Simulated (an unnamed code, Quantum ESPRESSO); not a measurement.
# 2H-MoSSe, 1 layer: the energy at a withheld member of a series

How the rows were computed: Quantum ESPRESSO 7.5, PBE, GBRV ultrasoft. Cell and atoms are first relaxed; each strained cell is then held and the atoms relax in it. A periodic run with 15 Å of vacuum in the starting cell and a dipole correction gives the vacuum levels, and bands follow along a path. The series steps biaxial strain. Energies count from the lowest.

| biaxial strain | energy (eV) |
| --- | --- |
| -4 % | 0.1482 |
| -3 % | 0.0817 |
| -1 % | 0.0087 |
| 0 % | 0.0000 |
| 1 % | 0.0079 |
| 2 % | 0.0320 |
| 3 % | 0.0713 |
| 4 % | 0.1246 |

One more run was made and is withheld. What is the energy at −2 %?

**Worked estimate.** The rows at -3 % and -1 % give a slope of (0.0087 − (0.0817))/(−1 − (−3)) = −0.0365, so a straight line gives 0.0452 eV. A parabola through these and the row at -4 % gives 0.0352 eV.

**Check.** 0.0355 eV. The line misses by +0.0097 and the parabola by −0.0003 eV. The parabola does better.

**Limits.** Semilocal gaps are too small; the 1×1 cell can't ripple over many cells under compression as a free sheet would. No spin-orbit coupling.

Wall times in the study that this comes from, which may hold more runs than are used here (PBE, MoSeS, 3 atoms), all on 4 MPI ranks of Arm Neoverse V2, shared host:

| program | run | k-mesh | cutoff | runs | wall time |
| --- | --- | --- | --- | --- | --- |
| Quantum ESPRESSO's pw.x | relaxation of atoms | 12×12×1 | 50 Ry | 9 | 17 to 71 s each |
| Quantum ESPRESSO's pw.x | SCF | 12×12×1 | 40 Ry | 9 | 27 to 34 s each |
| Quantum ESPRESSO's pp.x | post-processing | – | – | 9 | 0.98 to 1.1 s each |
| Quantum ESPRESSO's pw.x | bands at fixed density | – | 40 Ry | 9 | 16 to 17 s each |

Each time is that of one step. Some steps read the files of earlier runs, which need not all be listed here.
